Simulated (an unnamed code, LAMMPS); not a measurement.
**What do other settings change for liquid Al at 1100 K (121 atoms)?**

Density of this cell: 2.35 g/cm³. The cell holds 121 atoms: 121 Al. Its edges and angles: a = 13.206 Å, b = 13.206 Å, c = 13.206 Å, α = 90.0°, β = 90.0°, γ = 90.0°. 121 atoms (121 Al) placed at random at 2.39 g/cm³, melted at 1400 K for 10 ps at fixed volume with the Finnis-Sinclair Al potential (Mendelev, file Al_mm.eam.fs of the LAMMPS distribution). Snapshot at the end of a hold of 10 ps at 1100 K and zero pressure.

Geometry: as built.

Reference run: Kohn-Sham DFT, PBE, PAW (set soft_2), plane waves (unnamed code), cutoff 420 eV, k-mesh 2×2×2, fermi-dirac smearing of 0.1 eV.

```
r.m.s. force component                           : 0.8048 eV/Å
pressure                                         : 1.804 GPa
spacing of highest filled and lowest empty level : 0.0029 eV
SCF cycles                                       : 8
time                                             : 5.3 min on 4 threads of Arm Neoverse V1, shared host
```

**Question.** The same geometry is run again with each of these changes. How far do the results move, and how long does each run take?
- cutoff 300 eV
- norm-conserving potentials (544 eV)
- Γ point alone
- support functions low

Differences are against the plane-wave reference (Kohn-Sham DFT, PBE, PAW (set soft_2), plane waves), whose r.m.s. force component is 0.805 eV/Å. Energies are set beside the reference only for runs with its functional, potentials and electron count. The program adds a Pulay correction for the finite basis to its stress, so pressure follows the cutoff otherwise than in a code without one. Times are for 4 threads of Arm Neoverse V1, shared host. The reference's time includes the DOS and grids, which some other runs skip.

| run | Δ force, r.m.s. (meV/Å) | share of r.m.s. force (%) | Δ energy (meV/atom) | Δ pressure (GPa) | cycles | time | host memory (GiB) |
| --- | --- | --- | --- | --- | --- | --- | --- |
| reference | - | - | - | - | 8 | 5.3 min | 6.3 |
| cutoff 300 eV | 11.9 | 1.47 | 29.5 | 0.241 | 8 | 3.1 min | 5.8 |
| norm-conserving potentials (544 eV) | 2.16 | 0.268 | - | -0.0135 | 9 | 23 min | 7.5 |
| Γ point alone | 106 | 13.1 | -22.9 | -0.198 | 8 | 28 s | 2.3 |
| support functions low | 0.351 | 0.0436 | -0.589 | -8.0e-4 | 9 | 76 s | 2.3 |

The change to norm-conserving potentials (544 eV) moves the forces by 2.2 meV/Å r.m.s. (0.27 %). Among numerical settings the force difference runs from 0.35 meV/Å (support functions low) to 106 meV/Å (Γ point alone). Differences between support functions and plane waves include what basis error the plane-wave run still has. The electron count is odd and the run has no spin polarisation.

[Logs are printed without paths, hosts, clocks, repeated set-up lines and the standing remarks that a program may print on its own settings, such as how far it seeks lower states.]

[Hosts, paths, dates, database ids (printed as entryN), source tags and the programs' standing remarks are cut or masked in the printed files.]
